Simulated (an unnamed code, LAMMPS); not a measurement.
# Mg2+ triflate in trimethyl phosphate and diglyme at 380 K (131 atoms): cheaper and dearer calculations compared, part 2 of 4

One fixed geometry of Mg2+ triflate in trimethyl phosphate and diglyme at 380 K (131 atoms) is solved on a ladder of settings. A setting counts as converged where the r.m.s. difference of forces stays under 1 % of the r.m.s. force.

unnamed code; Kohn-Sham DFT, PBE+D3(BJ), PAW (set soft_2), plane waves.

The cell: 26 C, 28 O, 64 H, 4 P, 2 S, 6 F and 1 Mg. The network of contacts between molecules at the start is that of the classical potential that made the cell. The density was typed from a rule of thumb and may lie off the real one at this temperature. Sampling is at Γ alone, for a cell whose shortest periodic width is 12 Å.

So far. Step 4 (Cutoff 350 eV): Forces differ from the reference by 23 meV/Å r.m.s., 2.2 % of their size, over a tolerance of 1 %; the energy by +36 meV/atom and the pressure by +0.098 GPa.

**5. Cutoff 250 eV**

The basis is cut, and this run measures the price in accuracy. It goes from 420 to 250 eV.

input.yaml

```yaml
crystal:
  lattice:
    - [11.73759, 0.0, 0.0]
    - [0.0, 11.73759, 0.0]
    - [0.0, 0.0, 11.73759]
  atoms:
    [... the 131 atom lines of step 3 ...]
kpoints:
  mp_grid: { grid: [1, 1, 1] }
hamiltonian:
  xc: pbe
  dispersion: d3bj
scf:
  occupations: { method: fixed }
output:
  forces: true
  stress: true
  populations: true
  dos:
    method: { smearing: { sigma: 0.15 } }
    de: 0.1
    projected: { site_lists: { C: [C], F: [F], H: [H], Mg: [Mg], O: [O] } }
  eigenvalues: true
basis:
  ecutwfc: "250 eV"
```

Started as:

```sh
> dft run input.yaml --threads 8 --pin off --max-ram 15872MiB --backend cpu --events-out ev --progress --plain --runs-dir out
```

Numbers of over 12 decimals in the logs are rounded to 6 here.

Output:

```text
[...]
Crystal: 131 atoms, lattice volume = 1617.100 Å³
Basis set: ecut = 250 eV, 14411 PW (Γ), exchange–correlation on 128×128×128 points (8 copies of the dense FFT grid, shifted against one another)
Bands: 341, of which v1, the nominal top of the filled ones, is band 210 counted from 1 (209 counted from 0)
Symmetry: 1 space group operations
[...]
k-points: 1
[...]
SCF iter   1: F=—  HF=-34937.678626 eV  |F-HF|=—  |Δ(HF+E_count)|=         —  Δρ=3.99e-2  dr2=7.62e0  ethr=1.77e-3  ⟨swp⟩=5.0  Hψ=1278  notcnv=0  defer=128
[...]
SCF iter  10: F=-34935.717320 eV  HF=-34935.717320 eV  |F-HF|=9.10e-9  |Δ(HF+E_count)|=   1.44e-7  Δρ=2.26e-6  dr2=5.70e-8  ethr=2.38e-11  ⟨swp⟩=17.0  Hψ=2890  notcnv=0
SCF 1 converged in 10 iterations: F = -34935.717320 eV  dr2 = 5.70e-8
[...]
SCF converged after 10 iterations
Free energy (F): -34935.717320 eV
[...]
Internal energy: -34935.717320 eV  (E = F + TS)
E sigma→0 (E₀):  -34935.717320 eV
Fermi energy:    -0.241449 eV
[...]
--- Forces (eV/Å), atoms counted from 1 ---
  atom   1  C      0.37734086     1.22156210    -0.37586741
  atom   2  O     -0.41859055     1.66044562     1.78662665
  atom   3  C      0.62216263    -1.36421081     0.19008532
  atom   4  C     -1.19551731    -1.39206349    -0.08672534
  atom   5  O     -1.12154227     0.36280427     0.50615866
  atom   6  C      1.11202248     0.59637006     0.20033295
  atom   7  C     -1.07147610    -0.19591673     0.01974502
  atom   8  O      0.13021875    -0.35751063     1.16444056
  atom   9  C     -1.55778683     1.64033491    -0.11196288
  atom  10  H      0.04216984    -0.65679185    -0.73194005
  atom  11  H      0.05507201    -0.16149499     0.70188692
  atom  12  H      0.32965050    -0.62126822     0.40323071
  atom  13  H      0.58746214     0.10509029    -1.06170961
  atom  14  H      0.44164018    -0.21746151    -0.14043328
[...]
atom 130  F     -0.41254216    -0.39193432     0.01945380
  atom 131  Mg    -0.02364155    -0.53279415     0.20982390
  max |Σ_I F_I| component: 5.32e-4 eV/Å
--- Stress (GPa, compression-positive) ---
        3.154061      -0.326479      -0.708162
       -0.326478       2.524313      -0.375838
       -0.708162      -0.375839       1.927182
  P = ⅓ Tr σ = 2.5352 GPa (25.352 kbar)
--- Band table (eV) ---
[...]
--- Löwdin populations: 131 sites ---
  site symbol       q [e]
     0      C      4.2103
     1      O      6.3703
     2      C      4.0550
[...]
130     Mg      8.3696
  spilling = 0.014942 (of n_electrons = 420.000000)
```

The job ended after 3.4 s (8 threads of Intel Xeon 6975P-C (Granite Rapids), shared host; peak memory 1.2 GiB; 22 s of CPU time).

Forces differ from the reference by 336 meV/Å r.m.s., 32 % of their size, far over a tolerance of 1 %; the energy by +712 meV/atom, the pressure by +2.4 GPa and the gap by -0.053 eV. The setting is coarser than the default on purpose.

**6. Functional RPBE+D3(BJ)**

This functional strengthens the gradient correction of exchange, which tends to weaken binding against PBE. Besides, the parameters of the dispersion term change with the functional.

This step: Kohn-Sham DFT, RPBE+D3(BJ), PAW (set soft_2), plane waves (unnamed code).

input.yaml, as its differences from that of step 5:

```diff
@@ -10,3 +10,3 @@
 hamiltonian:
-  xc: pbe
+  xc: rpbe
   dispersion: d3bj
@@ -23,3 +23 @@
   eigenvalues: true
-basis:
-  ecutwfc: "250 eV"
```

Output:

```text
[...]
Crystal: 131 atoms, lattice volume = 1617.100 Å³
Basis set: ecut = 420 eV, 31463 PW (Γ), exchange–correlation on 160×160×160 points (8 copies of the dense FFT grid, shifted against one another)
Bands: 341, of which v1, the nominal top of the filled ones, is band 210 counted from 1 (209 counted from 0)
Symmetry: 1 space group operations
[...]
k-points: 1
[...]
SCF iter   1: F=—  HF=-35170.608338 eV  |F-HF|=—  |Δ(HF+E_count)|=         —  Δρ=5.99e-3  dr2=6.71e-1  ethr=1.77e-3  ⟨swp⟩=5.0  Hψ=1291  notcnv=0  defer=125
[...]
SCF iter  10: F=—  HF=-35170.420985 eV  |F-HF|=—  |Δ(HF+E_count)|=   1.94e-6  Δρ=4.46e-6  dr2=3.32e-7  ethr=2.22e-10  ⟨swp⟩=2.0  Hψ=409  notcnv=0  defer=129
SCF iter  11: F=-35170.420986 eV  HF=-35170.420986 eV  |F-HF|=1.82e-7  |Δ(HF+E_count)|=   4.91e-7  Δρ=1.22e-6  dr2=3.94e-8  ethr=2.38e-11  ⟨swp⟩=17.0  Hψ=3007  notcnv=0
SCF 1 converged in 11 iterations: F = -35170.420986 eV  dr2 = 3.94e-8
[...]
SCF converged after 11 iterations
Free energy (F): -35170.420986 eV
[...]
Internal energy: -35170.420986 eV  (E = F + TS)
E sigma→0 (E₀):  -35170.420986 eV
Fermi energy:    -0.119683 eV
[...]
Σ components = -35170.420986   (vs F -35170.420986, Δ=0.00e0)
--- Forces (eV/Å), atoms counted from 1 ---
  atom   1  C     -0.17519502     1.40361640    -0.69097382
  atom   2  O      0.12118051     1.15855195     1.49614982
  atom   3  C      0.34052091    -1.02073302     0.66972393
  atom   4  C     -1.11119382    -1.10199567    -0.33126709
[...]
atom 131  Mg    -0.15210489    -0.61737371     0.05466974
  max |Σ_I F_I| component: 4.66e-5 eV/Å
--- Stress (GPa, compression-positive) ---
        1.136851      -0.224286      -0.769018
       -0.224285       0.198263      -0.363317
       -0.769018      -0.363318      -0.081819
  P = ⅓ Tr σ = 0.4178 GPa (4.178 kbar)
--- Band table (eV) ---
[...]
--- Löwdin populations: 131 sites ---
  site symbol       q [e]
     0      C      4.2007
     1      O      6.3528
     2      C      4.0530
[...]
130     Mg      8.3708
  spilling = 0.015894 (of n_electrons = 420.000000)
```

It took 6 s on 8 threads; peak memory 2.1 GiB; 41 s of CPU time.

Forces differ from the reference by 80 meV/Å r.m.s., 7.7 % of their size; the pressure by +0.27 GPa and the gap by -0.047 eV.

**7. Functional PBE0+D3(BJ)**

PBE0 mixes in a quarter of exact exchange at all ranges. Besides, the parameters of the dispersion term change with the functional.

This step: Kohn-Sham DFT, PBE0+D3(BJ), PAW (set soft_2), plane waves (unnamed code).

input.yaml, as its differences from that of step 6:

```diff
@@ -10,3 +10,3 @@
 hamiltonian:
-  xc: rpbe
+  xc: pbe0
   dispersion: d3bj
@@ -19,3 +19,3 @@
   dos:
-    method: { smearing: { sigma: 0.15 } }
+    method: { smearing: { sigma: 0.08 } }
     de: 0.1
```

Output:

```text
Warning: output.stress: scf.convergence.dr2_threshold = 1e-7 eV (the SCF's general default) is looser than the 1.6e-9 eV advised for a printed stress (1e-10 eV for each atom of the cell: 131, of which 16 are counted). What an SCF threshold leaves in a stress goes as its square root, and in the free energy as the threshold itself, and one threshold admits the most on a small cell: [...]
Warning: output.stress: scf.exx.energy_threshold = 1e-6 eV is looser than the 1.6e-7 eV advised for a stress under a hybrid functional (1e-8 eV for each atom of the cell: 131, of which 16 are counted). Every SCF of the exchange loop can meet its threshold on dr2 while the loop round them stops early: [...]
[...]
davidson cushion auto → on  (no smearing: the cushion is to keep the highest requested band from converging to the state above it; pin scf.eigensolver.cushion to override)
Crystal: 131 atoms, lattice volume = 1617.100 Å³
Basis set: ecut = 420 eV, 31463 PW (Γ), exchange–correlation on 160×160×160 points (8 copies of the dense FFT grid, shifted against one another)
Bands: 341, of which v1, the nominal top of the filled ones, is band 210 counted from 1 (209 counted from 0)
Symmetry: 1 space group operations
[...]
k-points: 1
[...]
SCF iter   1: F=—  HF=-35028.744747 eV  |F-HF|=—  |Δ(HF+E_count)|=         —  Δρ=4.83e-3  dr2=5.33e-1  ethr=1.77e-3  ⟨swp⟩=10.0  Hψ=1913  notcnv=0
[...]
SCF iter   5: F=-35028.625420 eV  HF=-35028.625550 eV  |F-HF|=1.30e-4  |Δ(HF+E_count)|=   2.67e-4  Δρ=2.59e-4  dr2=7.50e-4  ethr=1.47e-6  ⟨swp⟩=4.0  Hψ=938  notcnv=0
SCF 1 stopped early in 5 iterations: F = -35028.625420 eV  dr2 = 7.50e-4
[...]
Frozen-core exchange: fock
SCF iter   1: F=—  HF=-35033.972899 eV  |F-HF|=—  |Δ(HF+E_count)|=         —  Δρ=6.43e-3  dr2=6.05e-1  ethr=1.79e-6  ⟨swp⟩=12.0  Hψ=2052  notcnv=0
[...]
iter 7 solved again at ethr=2.38e-9 eV; its pass at ethr=1.16e-7 eV (dr2=1.00e-5 eV) is discarded
SCF iter   7: F=-35033.940664 eV  HF=-35033.940668 eV  |F-HF|=4.37e-6  |Δ(HF+E_count)|=   1.34e-4  Δρ=3.54e-5  dr2=2.08e-5  ethr=2.38e-9  ⟨swp⟩=3.0  Hψ=1681  notcnv=0
SCF 2 stopped early in 7 iterations: F = -35033.940664 eV  dr2 = 2.08e-5
  Residual-converged pass: ⟨swp⟩=3.0  Hψ=827  notcnv=0  max |occ|·‖R‖ = 5.5e-6 eV (tolerance 6.7e-6 eV)  dr2=2.09e-5  dr2_onsite=6.01e-7  max |Δocc| = 0.0e0
hybrid outer 1: dexx = +1.852e-1 eV, tail = 1.61e-4 eV
Frozen-core exchange: fock
SCF iter   1: F=—  HF=-35033.939887 eV  |F-HF|=—  |Δ(HF+E_count)|=         —  Δρ=3.56e-5  dr2=1.36e-5  ethr=1.92e-7  ⟨swp⟩=8.0  Hψ=916  notcnv=0
[...]
SCF iter   5: F=—  HF=-35033.939887 eV  |F-HF|=—  |Δ(HF+E_count)|=   5.92e-8  Δρ=1.43e-6  dr2=1.34e-8  ethr=9.63e-12 (applied; sched 7.03e-12)  ⟨swp⟩=10.0  Hψ=1183  notcnv=0  defer=6
SCF iter   6: F=-35033.939887 eV  HF=-35033.939887 eV  |F-HF|=4.00e-10  |Δ(HF+E_count)|=   2.98e-9  Δρ=3.47e-7  dr2=1.51e-9  ethr=7.37e-12 (applied; sched 2.87e-12)  ⟨swp⟩=3.0  Hψ=755  notcnv=0
SCF 3 converged in 6 iterations: F = -35033.939887 eV  dr2 = 1.51e-9
[...]
hybrid outer 2: dexx = +3.374e-6 eV, tail = 2.64e-8 eV, Δε = 2.31e-3 eV (about 3.39e-5 eV left of the loop's levels), ΔF = 1.22e-2 eV/Å (tail 8.54e-4)
hybrid SCF converged: 2 outer / 13 inner (+5 warm-up), last move |dexx| = 3.37e-6 eV, tail = 2.64e-8 eV
Stability not checked: this state was not tested for a lower state beside it, because the functional holds exact exchange (a hybrid, or Hartree-Fock), whose exchange loop this test does not read (fock_operator; see scf.lower_state_search)
Free energy (F): -35033.939887 eV
Frozen-core exchange: fock
[...]
Internal energy: -35033.939887 eV  (E = F + TS)
E sigma→0 (E₀):  -35033.939887 eV
Fermi energy:    -1.956335 eV
[...]
Σ components = -35033.939887   (vs F -35033.939887, Δ=-7.28e-12)
--- Forces (eV/Å), atoms counted from 1 ---
  atom   1  C     -0.59199883     1.50411673    -0.95222071
  atom   2  O      0.65940481     0.61017196     1.20735916
  atom   3  C      0.22460961    -0.80421252     1.07744065
  atom   4  C     -1.05016431    -0.89440238    -0.49037165
[...]
atom 131  Mg    -0.14081147    -0.58146054     0.22919752
  max |Σ_I F_I| component: 4.94e-4 eV/Å
--- Stress (GPa, compression-positive) ---
       -1.893753      -0.292375      -0.890941
       -0.292374      -3.281875      -0.252119
       -0.890941      -0.252120      -3.231504
  P = ⅓ Tr σ = -2.8024 GPa (-28.024 kbar)
--- Band table (eV) ---
[...]
--- Löwdin populations: 131 sites ---
  site symbol       q [e]
     0      C      4.1985
     1      O      6.3764
     2      C      4.0477
[...]
130     Mg      8.3643
  spilling = 0.015970 (of n_electrons = 420.000000)
```

Elapsed: 75 s, on 8 threads; peak memory 4.7 GiB; 9.3 min of CPU time.

The program notes that the exchange threshold is loose for the stress and the SCF threshold is loose for the stress.

Forces differ from the reference by 313 meV/Å r.m.s., 30 % of their size; the pressure by -2.9 GPa and the gap by +2.5 eV. It took 75 s and 18 cycles; the reference's time can't be set against it, since the two runs asked for unlike analyses.

**8. Accuracy high**

The program's preset is set to high. The cutoff stays at 420 eV, so this doesn't test the plane-wave basis.

This step: Kohn-Sham DFT, PBE+D3(BJ), PAW (set soft_2), plane waves (unnamed code).

input.yaml, the sections that differ from step 7:

```yaml
hamiltonian:
  xc: pbe
  dispersion: d3bj
output:
  forces: true
  stress: true
  populations: true
  dos:
    method: { smearing: { sigma: 0.1 } }
    de: 0.1
    projected: { site_lists: { C: [C], F: [F], H: [H], Mg: [Mg], O: [O] } }
  eigenvalues: true
accuracy: high
# crystal, kpoints, scf: as in step 7
```

Output:

```text
[...]
Crystal: 131 atoms, lattice volume = 1617.100 Å³
Basis set: ecut = 420 eV, 31463 PW (Γ), exchange–correlation on 180×180×180 points (8 copies of the dense FFT grid, shifted against one another)
Bands: 341, of which v1, the nominal top of the filled ones, is band 210 counted from 1 (209 counted from 0)
Symmetry: 1 space group operations
[...]
k-points: 1
[...]
SCF iter   1: F=—  HF=-35029.117011 eV  |F-HF|=—  |Δ(HF+E_count)|=         —  Δρ=4.80e-3  dr2=5.30e-1  ethr=1.77e-3  ⟨swp⟩=5.0  Hψ=1330  notcnv=0  defer=125
[...]
SCF iter  13: F=—  HF=-35028.979718 eV  |F-HF|=—  |Δ(HF+E_count)|=   7.44e-9  Δρ=3.70e-7  dr2=2.26e-9  ethr=1.00e-12  ⟨swp⟩=6.0  Hψ=1300  notcnv=0
SCF iter  14: F=-35028.979718 eV  HF=-35028.979718 eV  |F-HF|=5.82e-11  |Δ(HF+E_count)|=   1.45e-9  Δρ=1.19e-7  dr2=2.68e-10  ethr=1.00e-12  ⟨swp⟩=5.0  Hψ=1249  notcnv=0
SCF 1 converged in 14 iterations: F = -35028.979718 eV  dr2 = 2.68e-10
[...]
SCF converged after 14 iterations
Free energy (F): -35028.979718 eV
[...]
Internal energy: -35028.979718 eV  (E = F + TS)
E sigma→0 (E₀):  -35028.979718 eV
Fermi energy:    -0.270925 eV
[...]
Σ components = -35028.979718   (vs F -35028.979718, Δ=0.00e0)
--- Forces (eV/Å), atoms counted from 1 ---
  atom   1  C     -0.32716815     1.44754791    -0.75487393
  atom   2  O      0.26172789     1.00689010     1.41923819
  atom   3  C      0.16032806    -0.90636168     0.80492129
  atom   4  C     -0.95049514    -0.99833611    -0.40657296
[...]
atom 131  Mg    -0.12664818    -0.62350852     0.14573741
  max |Σ_I F_I| component: 1.42e-5 eV/Å
--- Stress (GPa, compression-positive) ---
        0.922523      -0.261655      -0.832062
       -0.261654      -0.172810      -0.345086
       -0.832062      -0.345087      -0.312882
  P = ⅓ Tr σ = 0.1456 GPa (1.456 kbar)
--- Band table (eV) ---
[...]
--- Löwdin populations: 131 sites ---
  site symbol       q [e]
     0      C      4.2155
     1      O      6.3505
     2      C      4.0625
[...]
130     Mg      8.3817
  spilling = 0.015588 (of n_electrons = 420.000000)
```

Elapsed: 6.9 s, on 8 threads; peak memory 2.2 GiB.

Forces differ from the reference by 0.011 meV/Å r.m.s., 0.001 % of their size, well within a tolerance of 1 %.

**9. JTH PAW set (1500 eV)**

Another set of potentials is tried, to see how much of the result hangs on them. Both sets freeze the same number of core electrons. Besides, the cutoff goes from 420 to 1500 eV.

This step: Kohn-Sham DFT, PBE+D3(BJ), PAW (jth set), plane waves (unnamed code).

input.yaml, as its differences from that of step 8:

```diff
@@ -12,2 +12,3 @@
   dispersion: d3bj
+  pseudopotentials: { kind: paw, source: jth }
 scf:
@@ -23,2 +24 @@
   eigenvalues: true
-accuracy: high
```

Output:

```text
Warning: <dir> the checks of this C dataset prove no rule for summing its radial tables, as where they were carried onto another mesh than they were made on, and Gregory's rule is taken, under which a leading mesh point left out moves its sums only by what lay on the interval it spanned. [...]
Warning: <dir> the checks of this O dataset prove no rule for summing its radial tables, as where they were carried onto another mesh than they were made on, and Gregory's rule is taken, under which a leading mesh point left out moves its sums only by what lay on the interval it spanned. [...]
Warning: <dir> the checks of this H dataset prove no rule for summing its radial tables, as where they were carried onto another mesh than they were made on, and Gregory's rule is taken, under which a leading mesh point left out moves its sums only by what lay on the interval it spanned. [...]
Warning: <dir> the checks of this P dataset prove no rule for summing its radial tables, as where they were carried onto another mesh than they were made on, and Gregory's rule is taken, under which a leading mesh point left out moves its sums only by what lay on the interval it spanned. [...]
Warning: <dir> the checks of this S dataset prove no rule for summing its radial tables, as where they were carried onto another mesh than they were made on, and Gregory's rule is taken, under which a leading mesh point left out moves its sums only by what lay on the interval it spanned. [...]
Warning: <dir> the checks of this F dataset prove no rule for summing its radial tables, as where they were carried onto another mesh than they were made on, and Gregory's rule is taken, under which a leading mesh point left out moves its sums only by what lay on the interval it spanned. [...]
Warning: <dir> the checks of this Mg dataset prove no rule for summing its radial tables, as where they were carried onto another mesh than they were made on, and Gregory's rule is taken, under which a leading mesh point left out moves its sums only by what lay on the interval it spanned. [...]
[...]
Crystal: 131 atoms, lattice volume = 1617.100 Å³
Basis set: ecut = 1500 eV, 213127 PW (Γ), exchange–correlation on 432×432×432 points (8 copies of the dense FFT grid, shifted against one another)
Bands: 341, of which v1, the nominal top of the filled ones, is band 210 counted from 1 (209 counted from 0)
Symmetry: 1 space group operations
[...]
k-points: 1
[...]
SCF iter   1: F=—  HF=-35171.908030 eV  |F-HF|=—  |Δ(HF+E_count)|=         —  Δρ=1.88e-1  dr2=1.28e3  ethr=3.10e-3  ⟨swp⟩=8.0  Hψ=3719  notcnv=0  defer=127
[...]
SCF iter  15: F=—  HF=-35028.425470 eV  |F-HF|=—  |Δ(HF+E_count)|=   1.94e-7  Δρ=3.81e-6  dr2=2.31e-7  ethr=2.76e-10  ⟨swp⟩=3.0  Hψ=673  notcnv=0  defer=129
SCF iter  16: F=-35028.425470 eV  HF=-35028.425470 eV  |F-HF|=1.83e-8  |Δ(HF+E_count)|=   3.04e-8  Δρ=1.46e-6  dr2=3.75e-8  ethr=2.38e-11  ⟨swp⟩=40.0  Hψ=4364  notcnv=0
SCF 1 converged in 16 iterations: F = -35028.425470 eV  dr2 = 3.75e-8
[...]
SCF converged after 16 iterations
Free energy (F): -35028.425470 eV
[...]
Internal energy: -35028.425470 eV  (E = F + TS)
E sigma→0 (E₀):  -35028.425470 eV
Fermi energy:    -0.272637 eV
[...]
Σ components = -35028.425470   (vs F -35028.425470, Δ=0.00e0)
--- Forces (eV/Å), atoms counted from 1 ---
  atom   1  C     -0.35094558     1.46399374    -0.75156281
  atom   2  O      0.29572501     0.97346194     1.40455273
  atom   3  C      0.12708443    -0.88254828     0.81163615
  atom   4  C     -0.93863166    -0.96156588    -0.41981581
[...]
atom 131  Mg    -0.13295808    -0.62568442     0.14779652
  max |Σ_I F_I| component: 2.05e-4 eV/Å
--- Stress (GPa, compression-positive) ---
        0.943788      -0.262929      -0.825654
       -0.262929      -0.151066      -0.346360
       -0.825654      -0.346360      -0.293880
  P = ⅓ Tr σ = 0.1663 GPa (1.663 kbar)
--- Band table (eV) ---
[...]
--- Löwdin populations: 131 sites ---
  site symbol       q [e]
     0      C      4.2062
     1      O      6.3456
     2      C      4.0555
[...]
130     Mg      9.2299
  spilling = 0.015457 (of n_electrons = 420.000000)
```

It took 71 s on 8 threads; peak memory 12 GiB.

Notices of the run: radial quadrature taken.

Keys that differ from the reference: hamiltonian.pseudopotentials.kind = "paw" and hamiltonian.pseudopotentials.source = "jth".

Forces differ from the reference by 31 meV/Å r.m.s., 2.9 % of their size; the pressure by +0.021 GPa and the gap by +0.0072 eV. It took 71 s and 16 cycles; the reference's time can't be set against it, since the two runs asked for unlike analyses.

(Part 2 of 4 ends here.)

[Logs are printed without paths, hosts, clocks, repeated set-up lines and the standing remarks that a program may print on its own settings, such as how far it seeks lower states.]

[Hosts, paths, dates, database ids (printed as entryN), source tags and the programs' standing remarks are cut or masked in the printed files.]
